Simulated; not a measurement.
Records of electronic-structure calculations.

## linear Os chain, moments started antiparallel under tension and compression

The cell holds 2 atoms: 2 Os. Cell: a = 7.500 Å, b = 7.500 Å, c = 4.486 Å, α = 90.0°, β = 90.0°, γ = 90.0°. Vacuum lies along a and b. The structure's axis is c.

```xyz
2
Lattice="7.5000 0.0000 0.0000 0.0000 7.5000 0.0000 0.0000 0.0000 4.4862" Properties=species:S:1:pos:R:3
Os    3.7500    3.7500    0.0000
Os    3.7500    3.7500    2.2431
```

* method: DFT PBE, plane waves, PAW; relaxation of a chain's period (and 1 further level or step)
* program: unnamed code
* settings of one run: cutoff 420 eV, 1×1×15 k-mesh, Fermi-Dirac occupations, smearing width 0.05 eV, collinear spin, starting moments 1.5 -1.5 μB
* cost: 11 runs, 7.5 min in all on 4 threads of Arm Neoverse V2, shared host (the runs of this entry)
* notes: In doubt: warnings of the run leave room for a lower electronic state (in some of the runs), so energies may not be the lowest and differences between runs may mislead. Values taken over the cell’s volume include its vacuum. The program’s warnings: seeded moment not kept. Spin-orbit coupling is left out. Spin-orbit coupling is left out, which matters for the bands of heavy atoms. No search over magnetic orders was made; another may lie lower.
* relaxed cell length: 4.486 Å
* conductance at period × 0.88: 6.00 G₀
* conductance at period × 1.0: 6.00 G₀
* conductance at period × 1.13: 4.81 G₀
* conductance at period × 1.3: 3.42 G₀
* absolute moment at period × 0.88: 0 μB
* absolute moment at period × 1.0: 0 μB
* absolute moment at period × 1.3: 5.86 μB

In these runs no moment survives at the shortest period, and one is present from a factor of 1.08 on: longer bonds narrow the bands, which favours exchange splitting. The conductance goes from 6.00 G₀ at the shortest period to 3.42 G₀ at the longest, while the magnetic state changes too.

[Logs are printed without paths, hosts, clocks, repeated set-up lines and the standing remarks that a program may print on its own settings, such as how far it seeks lower states.]

[Hosts, paths, dates, database ids (printed as entryN), source tags and the programs' standing remarks are cut or masked in the printed files.]
